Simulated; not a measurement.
# Straining SnH5CN2Cl3 (Amm2): density functionals against G0W0, part 3 of 5

Does the cheap functional get the change of gap under strain right for SnH5CN2Cl3 (Amm2)?

A semilocal functional, HSE06 and G0W0, plane waves, PAW. Known limits of the many-body steps: not at the basis limit; no spin-orbit coupling; coarse k mesh.

So far. Step 8 (Hydrostatic +1.0 %: G0W0): The gap on the mesh goes from 1.58 eV to 2.76 eV, a correction of +1.18 eV. Between the two edge states, bare exchange in place of the xc potential would open the gap by 6.23 eV, and correlation takes back 5.05 eV. The start differs from the 1.61 eV found before because the density comes from another mesh. Step 9 (Hydrostatic +1.0 %: HSE06): The gap stands +0.73 eV against PBE.

## (11) Hydrostatic +4.0 %: PBE

Level of this step: DFT, PBE, plane waves, PAW; PAW set soft_1.

File input.yaml:

```yaml
crystal:
  lattice:
    - [6.28210648, 0.0, 0.0]
    - [0.0, 4.01355864, 4.3200404]
    - [0.0, -4.01355864, 4.3200404]
  atoms:
    - { symbol: Sn, position: [0.5, 0.3960621482, 0.3960621482] }
    - { symbol: H, position: [0.1946291428, 0.7247691722, 0.7247691722] }
    - { symbol: H, position: [0.8053708572, 0.7247691722, 0.7247691722] }
    - { symbol: H, position: [0.3184001274, 0.9074519814, 0.9074519814] }
    - { symbol: H, position: [0.6815998726, 0.9074519814, 0.9074519814] }
    - { symbol: H, position: [0.0, 0.0406661769, 0.0406661769] }
    - { symbol: C, position: [0.0, 0.914334728, 0.914334728] }
    - { symbol: "N", position: [0.1837827794, 0.842828318, 0.842828318] }
    - { symbol: "N", position: [0.8162172206, 0.842828318, 0.842828318] }
    - { symbol: Cl, position: [0.5, 0.8327290134, 0.3539284933] }
    - { symbol: Cl, position: [0.5, 0.3539284933, 0.8327290134] }
    - { symbol: Cl, position: [0.0, 0.438978497, 0.438978497] }
kpoints:
  mp_grid: { grid: [4, 4, 4] }
  band_path:
    path:
      - [0.0, 0.0, 0.0]
      - [0.0, 0.5, 0.5]
      - [0.0, 0.53421382, 0.46578618]
      - [0.0, 0.46578618, -0.46578618]
      - [0.5, 0.0, 0.0]
      - [0.5, 0.46578618, -0.46578618]
      - [0.5, 0.53421382, 0.46578618]
      - [0.5, 0.5, 0.5]
    npoints: 1
hamiltonian:
  xc: pbe
  pseudopotentials: { kind: paw, paw: { folder: soft_1 } }
scf:
  occupations: { method: fermi_dirac, width: 0.02 }
  n_extra_bands: 8
output:
  eigenvalues: true
  forces: true
  stress: true
  write_density: true
  write_potential: true
  elf: true
  volumetric_format: npy
```

On the command line:

```bash
> dft run input.yaml --threads 2 --pin off --max-ram 92160MiB --backend cuda --events-out ev --progress --plain --runs-dir out --devices 1 --max-vram 13GiB
```

Numbers of over 12 decimals in the logs are rounded to 6 here.

Log:

```text
[...]
GPUs: using 1 of 1 available (devices: 1).
[...]
GPU FFT provider: cuFFT
GPU libraries: cuBLAS 13.8.2, cuFFT 12.4.0, cuSOLVER 12.3.4
Crystal: 12 atoms, lattice volume = 217.848 Å³
Basis set: ecut = 420 eV, 4251 PW (Γ), exchange–correlation on 90×80×80 points (8 copies of the dense FFT grid, shifted against one another)
[...]
k-point 0: bands = [... 23 lower, -0.8140, -0.3287, -0.0488, 0.1119, 4.5237, 5.3810, 5.5467, 6.3326, ... 4 higher]
  k-point 1: bands = [... 23 lower, -0.7391, -0.3481, -0.0012, 0.0946, 4.5166, 5.3786, 5.3951, 5.7997, ... 4 higher]
  k-point 2: bands = [... 23 lower, -0.3473, -0.3218, 0.0605, 0.2188, 4.3270, 4.5932, 5.2386, 6.2143, ... 4 higher]
  k-point 20: bands = [... 23 lower, -0.5195, -0.1299, 0.2151, 1.2343, 3.2834, 3.9228, 4.0573, 4.6743, ... 4 higher]
[key lines of the parts left out:]
SCF converged after 9 iterations
Free energy (F): -10367.428396 eV
Fermi energy:    2.258867 eV
P = ⅓ Tr σ = -0.5871 GPa (-5.871 kbar)
```

Wall time 14 s (1 × NVIDIA H100 80GB HBM3 (shared by 6 runs) with 2 threads of AMD EPYC 7R13 (Zen 3), shared host); peak memory 1 GiB; 10 s of CPU time.

Numbers from this step:

- pressure: -0.5871 GPa
- gap: 2.049 eV
- valence top at: T
- conduction bottom at: T
- least direct gap: 2.049 eV

The gap is direct, at (0.500, 0.500, 0.500).

## (12) Hydrostatic +4.0 %: G0W0

This step: G0W0 on PBE, plane waves, PAW; PAW set soft_1.

input.yaml, the sections that differ from step 11:

```yaml
kpoints:
  mp_grid: { grid: [2, 2, 2] }
scf:
  occupations: { method: fixed }
gw:
  n_empty_bands: 728
  ecut_chi: 140
  qp_bands: [v4, c4]
  qp_kpoints: band_edges
  screening: { model: contour_deformation }
# crystal, hamiltonian: as in step 11
# output: removed
```

Log:

```text
GPUs: using 1 of 1 available (devices: 1).
[...]
GPU FFT provider: cuFFT
GPU libraries: cuBLAS 13.8.2, cuFFT 12.4.0, cuSOLVER 12.3.4
Crystal: 12 atoms, lattice volume = 217.848 Å³
Basis set: ecut = 420 eV, 4251 PW (Γ)
Bands: 39, of which v1, the nominal top of the filled ones, is band 27 counted from 1 (26 counted from 0)
Symmetry: 4 space group operations
[...]
k-points: 6 of 8
[...]
0    31      6.3322    -8.1668    -4.0604   -12.8933  0.7557     7.0132     6.9983  root
[...]
5    28      3.2759    -6.9237    -3.4833   -10.8692  0.7773     3.7431     3.7382  root
     5    29      3.9180    -7.5788    -3.6844   -11.8097  0.7764     4.4719     4.4645  root
     5    30      4.0530    -7.0385    -3.6451   -11.2039  0.7757     4.5800     4.5733  root
     5    31      4.6815    -9.2932    -4.2944   -15.1742  0.7618     6.3557     6.2681  root
[key lines of the parts left out:]
SCF converged after 9 iterations
Free energy (F): -10367.203339 eV
Fermi energy:    1.246795 eV
```

Wall time 28 s (1 × NVIDIA H100 80GB HBM3 (shared by 6 runs) with 2 threads); peak memory 2 GiB.

This step gave:

| Property | Result |
| --- | --- |
| bands summed | 755 |
| RPA ε∞ on this mesh (eigenvalues) | 3.835, 4.111, 4.515 |
| plane waves in the screening matrix | 819 |
| G0W0 gap on the mesh | 3.521 eV |
| k of the valence top | -0.5, -0.5, -0.5 |
| k of the conduction bottom | -0.5, -0.5, -0.5 |
| starting gap on the mesh | 2.029 eV |
| least direct G0W0 gap on the computed points | 3.521 eV |

The gap on the mesh goes from 2.03 eV to 3.52 eV, a correction of +1.49 eV. Between the two edge states, bare exchange in place of the xc potential would open the gap by 6.37 eV, and correlation takes back 4.88 eV.

## (13) Hydrostatic +4.0 %: HSE06

This step: DFT, HSE06, plane waves, PAW; PAW set soft_1.

Edit input.yaml of step 12 so:

```diff
@@ -20,4 +20,15 @@
   mp_grid: { grid: [2, 2, 2] }
+  band_path:
+    path:
+      - [0.0, 0.0, 0.0]
+      - [0.0, 0.5, 0.5]
+      - [0.0, 0.53421382, 0.46578618]
+      - [0.0, 0.46578618, -0.46578618]
+      - [0.5, 0.0, 0.0]
+      - [0.5, 0.46578618, -0.46578618]
+      - [0.5, 0.53421382, 0.46578618]
+      - [0.5, 0.5, 0.5]
+    npoints: 1
 hamiltonian:
-  xc: pbe
+  xc: hse06
   pseudopotentials: { kind: paw, paw: { folder: soft_1 } }
@@ -25,7 +36,4 @@
   occupations: { method: fixed }
-gw:
-  n_empty_bands: 728
-  ecut_chi: 140
-  qp_bands: [v4, c4]
-  qp_kpoints: band_edges
-  screening: { model: contour_deformation }
+  n_extra_bands: 8
+output:
+  eigenvalues: true
```

Log:

```text
[...]
GPUs: using 1 of 1 available (devices: 1).
[...]
GPU FFT provider: cuFFT
GPU libraries: cuBLAS 13.8.2, cuFFT 12.4.0, cuSOLVER 12.3.4
Crystal: 12 atoms, lattice volume = 217.848 Å³
Basis set: ecut = 420 eV, 4251 PW (Γ)
Bands: 35, of which v1, the nominal top of the filled ones, is band 27 counted from 1 (26 counted from 0)
Symmetry: 4 space group operations
[...]
k-points: 6 of 8
[...]
Fermi energy:    0.714584 eV
[...]
--- Band table (eV; the first three rows and the last of 6) ---
  k-point 0: bands = [... 23 lower, -1.7956, -1.1946, -0.9180, -0.8054, 5.1483, 5.8452, 5.9854, 6.7816, ... 4 higher]
  k-point 1: bands = [... 23 lower, -1.2295, -1.1817, -0.8557, -0.4780, 4.6932, 5.2083, 5.6387, 6.7095, ... 4 higher]
  k-point 2: bands = [... 23 lower, -1.3852, -1.1396, -0.8607, 0.3298, 4.1507, 4.3733, 5.3056, 5.3486, ... 4 higher]
  k-point 5: bands = [... 23 lower, -1.3609, -1.0186, -0.6944, 0.7146, 3.5469, 4.2462, 4.3678, 5.3590, ... 4 higher]
[key lines of the parts left out:]
Free energy (F): -10373.157578 eV
```

The job ended after 37 s (1 × NVIDIA H100 80GB HBM3 (shared by 6 runs) with 2 threads; peak memory 1.2 GiB).

This step gave:

| Item | Value |
| --- | --- |
| gap | 2.832 eV |
| valence top at | T |
| conduction bottom at | T |
| least direct gap | 2.832 eV |

The gap stands +0.78 eV against PBE.

## (14) Uniaxial along z -3.0 %: relaxing the ions

This step: DFT, PBE, plane waves, PAW; PAW set soft_1.

The cell differs from the one that the last finished run ended in (a 6.282 → 6.040 Å, b 5.897 → 5.579 Å, c 5.897 → 5.579 Å, α 85.8 → 87.5°).

File input.yaml:

```yaml
crystal:
  lattice:
    - [6.040487, 0.0, 0.0]
    - [0.0, 3.859191, 4.02926845]
    - [0.0, -3.859191, 4.02926845]
  atoms:
    - { symbol: Sn, position: [0.5, 0.3791473433, 0.3791473433] }
    - { symbol: H, position: [0.2040232191, 0.7236718177, 0.7236718177] }
    - { symbol: H, position: [0.7959767809, 0.7236718177, 0.7236718177] }
    - { symbol: H, position: [0.329588876, 0.9145182277, 0.9145182277] }
    - { symbol: H, position: [0.670411124, 0.9145182277, 0.9145182277] }
    - { symbol: H, position: [0.0, 0.0517828811, 0.0517828811] }
    - { symbol: C, position: [0.0, 0.9202618522, 0.9202618522] }
    - { symbol: "N", position: [0.1908067308, 0.8460492313, 0.8460492313] }
    - { symbol: "N", position: [0.8091932692, 0.8460492313, 0.8460492313] }
    - { symbol: Cl, position: [0.5, 0.8458089138, 0.3482450316] }
    - { symbol: Cl, position: [0.5, 0.3482450316, 0.8458089138] }
    - { symbol: Cl, position: [0.0, 0.4130734247, 0.4130734247] }
kpoints:
  mp_grid: { grid: [4, 4, 4] }
hamiltonian:
  xc: pbe
  pseudopotentials: { kind: paw, paw: { folder: soft_1 } }
scf:
  occupations: { method: fermi_dirac, width: 0.02 }
relax:
  f_tol: 0.01
```

Log:

```text
GPUs: using 1 of 1 available (devices: 1).
[...]
GPU FFT provider: cuFFT
GPU libraries: cuBLAS 13.8.2, cuFFT 12.4.0, cuSOLVER 12.3.4
Crystal: 12 atoms, lattice volume = 187.856 Å³
Basis set: ecut = 420 eV, 3677 PW (Γ), exchange–correlation on 90×80×80 points (8 copies of the dense FFT grid, shifted against one another)
Bands: 39, of which v1, the nominal top of the filled ones, is band 27 counted from 1 (26 counted from 0)
[...]
- { symbol: H, position: [0.329669, 0.913396, 0.913396] }
    - { symbol: H, position: [0.670331, 0.913396, 0.913396] }
    - { symbol: H, position: [0, 0.055407, 0.055407] }
    - { symbol: C, position: [0, 0.919729, 0.919729] }
    - { symbol: N, position: [0.190577, 0.842963, 0.842963] }
    - { symbol: N, position: [0.809423, 0.842963, 0.842963] }
    - { symbol: Cl, position: [0.5, 0.889696, 0.344000] }
    - { symbol: Cl, position: [0.5, 0.344000, 0.889696] }
    - { symbol: Cl, position: [0, 0.405961, 0.405961] }
[key lines of the parts left out:]
SCF converged after 4 iterations
Free energy (F): -10367.403403 eV
Fermi energy:    3.662854 eV
```

The job ended after 31 s (1 × NVIDIA H100 80GB HBM3 (shared by 6 runs) with 2 threads; peak memory 1 GiB; 33 s of CPU time).

Step by step:

| step | energy less that of the first step (eV) | largest force component (eV/Å) |
| --- | --- | --- |
| 1 | 0.0000 | 1.3892 |
| 2 | -0.0736 | 0.3723 |
| 3 | -0.0854 | 0.0913 |
| 4 | -0.0874 | 0.0389 |
| 5 | -0.0876 | 0.0269 |
| 6 | -0.0891 | 0.0391 |
| 7 | -0.0928 | 0.0854 |
| 8 | -0.0941 | 0.1421 |
| 9 | -0.0976 | 0.0461 |
| 10 | -0.0989 | 0.0372 |
| 11 | -0.0991 | 0.0185 |
| 12 | -0.0991 | 0.0112 |
| 13 | -0.0992 | 0.0122 |
| 14 | -0.0992 | 0.0088 |

The run keeps the 4 symmetry operations that it works with, so distortions that break them were not tested.

The atoms that moved most (Å):

| atom | dx | dy | dz | length |
| --- | --- | --- | --- | --- |
| Cl10 | 0.000 | 0.186 | 0.160 | 0.245 |
| Cl11 | 0.000 | -0.186 | 0.160 | 0.245 |
| Sn1 | 0.000 | 0.000 | -0.108 | 0.108 |
| Cl12 | 0.000 | 0.000 | -0.057 | 0.057 |
| H2 | -0.012 | 0.000 | -0.056 | 0.057 |
| H3 | 0.012 | 0.000 | -0.056 | 0.057 |
| H6 | 0.000 | 0.000 | 0.029 | 0.029 |
| N9 | 0.001 | 0.000 | -0.025 | 0.025 |

Final coordinates:

```cif
data_structure
_symmetry_space_group_name_H-M 'P 1'
_symmetry_Int_Tables_number 1
_cell_length_a 6.0405
_cell_length_b 5.5793
_cell_length_c 5.5793
_cell_angle_alpha 87.530
_cell_angle_beta 90.000
_cell_angle_gamma 90.000
_cell_volume 187.86
loop_
_atom_site_label
_atom_site_type_symbol
_atom_site_fract_x
_atom_site_fract_y
_atom_site_fract_z
_atom_site_occupancy
Sn1 Sn 0.50000 0.36575 0.36575 1
H2 H 0.20199 0.71677 0.71677 1
H3 H 0.79801 0.71677 0.71677 1
H4 H 0.32967 0.91340 0.91340 1
H5 H 0.67033 0.91340 0.91340 1
H6 H 0.00000 0.05541 0.05541 1
C7 C 0.00000 0.91973 0.91973 1
N8 N 0.19058 0.84296 0.84296 1
N9 N 0.80942 0.84296 0.84296 1
Cl10 Cl 0.50000 0.88970 0.34400 1
Cl11 Cl 0.50000 0.34400 0.88970 1
Cl12 Cl 0.00000 0.40596 0.40596 1
```

## (15) Uniaxial along z -3.0 %: PBE

File input.yaml:

```yaml
crystal:
  lattice:
    - [6.040487, 0.0, 0.0]
    - [0.0, 3.859191, 4.02926845]
    - [0.0, -3.859191, 4.02926845]
  atoms:
    - { symbol: Sn, position: [0.5, 0.365752805, 0.365752805] }
    - { symbol: H, position: [0.2019885572, 0.716766626, 0.716766626] }
    - { symbol: H, position: [0.7980114428, 0.716766626, 0.716766626] }
    - { symbol: H, position: [0.3296690576, 0.9133964881, 0.9133964881] }
    - { symbol: H, position: [0.6703309424, 0.9133964881, 0.9133964881] }
    - { symbol: H, position: [0.0, 0.0554070664, 0.0554070664] }
    - { symbol: C, position: [0.0, 0.9197288014, 0.9197288014] }
    - { symbol: "N", position: [0.1905769662, 0.8429629205, 0.8429629205] }
    - { symbol: "N", position: [0.8094230338, 0.8429629205, 0.8429629205] }
    - { symbol: Cl, position: [0.5, 0.8896958166, 0.3439999912] }
    - { symbol: Cl, position: [0.5, 0.3439999912, 0.8896958166] }
    - { symbol: Cl, position: [0.0, 0.40596145, 0.40596145] }
kpoints:
  mp_grid: { grid: [4, 4, 4] }
  band_path:
    path:
      - [0.0, 0.0, 0.0]
      - [0.0, 0.5, 0.5]
      - [0.0, 0.53421382, 0.46578618]
      - [0.0, 0.46578618, -0.46578618]
      - [0.5, 0.0, 0.0]
      - [0.5, 0.46578618, -0.46578618]
      - [0.5, 0.53421382, 0.46578618]
      - [0.5, 0.5, 0.5]
    npoints: 1
hamiltonian:
  xc: pbe
  pseudopotentials: { kind: paw, paw: { folder: soft_1 } }
scf:
  occupations: { method: fermi_dirac, width: 0.02 }
  n_extra_bands: 8
output:
  eigenvalues: true
  forces: true
  stress: true
  write_density: true
  write_potential: true
  elf: true
  volumetric_format: npy
```

Log:

```text
[...]
GPUs: using 1 of 1 available (devices: 1).
[...]
GPU FFT provider: cuFFT
GPU libraries: cuBLAS 13.8.2, cuFFT 12.4.0, cuSOLVER 12.3.4
Crystal: 12 atoms, lattice volume = 187.856 Å³
Basis set: ecut = 420 eV, 3677 PW (Γ), exchange–correlation on 90×80×80 points (8 copies of the dense FFT grid, shifted against one another)
[...]
k-point 0: bands = [... 23 lower, 0.2620, 0.4767, 0.6768, 0.9563, 5.7426, 6.8184, 7.2236, 8.0047, ... 4 higher]
  k-point 1: bands = [... 23 lower, 0.4007, 0.5581, 0.7472, 0.9324, 5.7614, 6.8419, 6.9862, 7.2158, ... 4 higher]
  k-point 2: bands = [... 23 lower, 0.6634, 0.6779, 0.8560, 1.3905, 5.3906, 5.7825, 6.8118, 7.7859, ... 4 higher]
  k-point 20: bands = [... 23 lower, 0.5163, 0.7973, 1.0379, 3.0823, 4.2435, 4.7414, 4.7815, 5.9766, ... 4 higher]
[key lines of the parts left out:]
SCF converged after 9 iterations
Free energy (F): -10367.403403 eV
Fermi energy:    3.662873 eV
P = ⅓ Tr σ = 1.2425 GPa (12.425 kbar)
```

Elapsed: 11 s, on 1 × NVIDIA H100 80GB HBM3 (shared by 6 runs) with 2 threads; peak memory 1 GiB; 8.6 s of CPU time.

This step gave:

| Item | Value |
| --- | --- |
| pressure | 1.243 GPa |
| gap | 1.161 eV |
| valence top at | T |
| conduction bottom at | T |
| least direct gap | 1.161 eV |

The gap is direct, at (0.500, 0.500, 0.500).

## (16) Uniaxial along z -3.0 %: G0W0

This step: G0W0 on PBE, plane waves, PAW; PAW set soft_1.

input.yaml, the sections that differ from step 15:

```yaml
kpoints:
  mp_grid: { grid: [2, 2, 2] }
scf:
  occupations: { method: fixed }
gw:
  n_empty_bands: 728
  ecut_chi: 140
  qp_bands: [v4, c4]
  qp_kpoints: band_edges
  screening: { model: contour_deformation }
# crystal, hamiltonian: as in step 15
# output: removed
```

Log:

```text
GPUs: using 1 of 1 available (devices: 1).
[...]
GPU FFT provider: cuFFT
GPU libraries: cuBLAS 13.8.2, cuFFT 12.4.0, cuSOLVER 12.3.4
Crystal: 12 atoms, lattice volume = 187.856 Å³
Basis set: ecut = 420 eV, 3677 PW (Γ)
Bands: 39, of which v1, the nominal top of the filled ones, is band 27 counted from 1 (26 counted from 0)
Symmetry: 4 space group operations
[...]
k-points: 6 of 8
[...]
5    26      1.0994   -20.6557     3.5408   -16.1213  0.6899     0.0001     0.1058  root ?
[...]
5    28      4.2081    -6.9926    -3.8432   -11.0395  0.7464     4.4136     4.4118  root
     5    29      4.6995    -7.5417    -4.0088   -11.8177  0.7437     4.9700     4.9668  root
     5    30      4.7509    -7.8940    -4.0120   -12.1903  0.7442     5.0390     5.0353  root
     5    31      5.9925    -9.3617    -4.6385   -15.2627  0.7296     7.2965     7.2550  root
[key lines of the parts left out:]
SCF converged after 9 iterations
Free energy (F): -10366.927867 eV
Fermi energy:    3.094491 eV
```

Elapsed: 22 s, on 1 × NVIDIA H100 80GB HBM3 (shared by 6 runs) with 2 threads; peak memory 1.9 GiB; 30 s of CPU time.

Numbers from this step:

- bands summed: 755
- RPA ε∞ on this mesh (eigenvalues): 8.695, 9.437, 12.72
- plane waves in the screening matrix: 695
- G0W0 gap on the mesh: 2.014 eV
- k of the valence top: -0.5, -0.5, -0.5
- k of the conduction bottom: -0.5, -0.5, -0.5
- starting gap on the mesh: 1.114 eV
- least direct G0W0 gap on the computed points: 2.014 eV

The gap on the mesh goes from 1.11 eV to 2.01 eV, a correction of +0.90 eV. Between the two edge states, bare exchange in place of the xc potential would open the gap by 6.11 eV, and correlation takes back 5.21 eV. The start differs from the 1.16 eV found before because the density comes from another mesh.

## (17) Uniaxial along z -3.0 %: HSE06

This step: DFT, HSE06, plane waves, PAW; PAW set soft_1.

Edit input.yaml of step 16 so:

```diff
@@ -20,4 +20,15 @@
   mp_grid: { grid: [2, 2, 2] }
+  band_path:
+    path:
+      - [0.0, 0.0, 0.0]
+      - [0.0, 0.5, 0.5]
+      - [0.0, 0.53421382, 0.46578618]
+      - [0.0, 0.46578618, -0.46578618]
+      - [0.5, 0.0, 0.0]
+      - [0.5, 0.46578618, -0.46578618]
+      - [0.5, 0.53421382, 0.46578618]
+      - [0.5, 0.5, 0.5]
+    npoints: 1
 hamiltonian:
-  xc: pbe
+  xc: hse06
   pseudopotentials: { kind: paw, paw: { folder: soft_1 } }
@@ -25,7 +36,8 @@
   occupations: { method: fixed }
-gw:
-  n_empty_bands: 728
-  ecut_chi: 140
-  qp_bands: [v4, c4]
-  qp_kpoints: band_edges
-  screening: { model: contour_deformation }
+  n_extra_bands: 8
+output:
+  eigenvalues: true
+  write_density: true
+  write_potential: true
+  elf: true
+  volumetric_format: npy
```

Log:

```text
[...]
GPUs: using 1 of 1 available (devices: 1).
[...]
GPU FFT provider: cuFFT
GPU libraries: cuBLAS 13.8.2, cuFFT 12.4.0, cuSOLVER 12.3.4
Crystal: 12 atoms, lattice volume = 187.856 Å³
Basis set: ecut = 420 eV, 3677 PW (Γ)
Bands: 35, of which v1, the nominal top of the filled ones, is band 27 counted from 1 (26 counted from 0)
Symmetry: 4 space group operations
[...]
k-points: 6 of 8
[...]
Fermi energy:    2.648848 eV
[...]
--- Band table (eV; the first three rows and the last of 6) ---
  k-point 0: bands = [... 23 lower, -0.6559, -0.3996, -0.2113, 0.0510, 6.3526, 7.3237, 7.6776, 8.4045, ... 4 higher]
  k-point 1: bands = [... 23 lower, -0.2290, -0.2288, -0.0494, 0.7534, 5.7041, 6.4214, 7.2275, 8.3492, ... 4 higher]
  k-point 2: bands = [... 23 lower, -0.3756, -0.0886, -0.0563, 1.8094, 5.1793, 5.3567, 6.5817, 6.7649, ... 4 higher]
  k-point 5: bands = [... 23 lower, -0.3904, -0.0856, 0.1415, 2.6488, 4.4829, 5.0111, 5.0639, 6.6711, ... 4 higher]
[key lines of the parts left out:]
Free energy (F): -10372.897146 eV
```

Run time: 19 s. Hardware: 1 × NVIDIA H100 80GB HBM3 (shared by 6 runs) with 2 threads; peak memory 1.2 GiB.

Numbers from this step:

```
gap                  : 1.834 eV
valence top at       : T
conduction bottom at : T
least direct gap     : 1.834 eV
```

The gap stands +0.67 eV against PBE.

(Part 3 of 5 ends here.)

[Paths, hosts, dates, memory and timing lines, banners, echoed tables and standing remarks are left out of the program output.]

[Logs are printed without paths, hosts, clocks, repeated set-up lines and the standing remarks that a program may print on its own settings, such as how far it seeks lower states.]

[Runs of the session that timed out or met a known fault of the program may be left out.]

[Cells called generated may have been cut or substituted from an entry of the Crystallography Open Database or the Materials Project.]

[Hosts, paths, dates, database ids (printed as entryN), source tags and the programs' standing remarks are cut or masked in the printed files.]
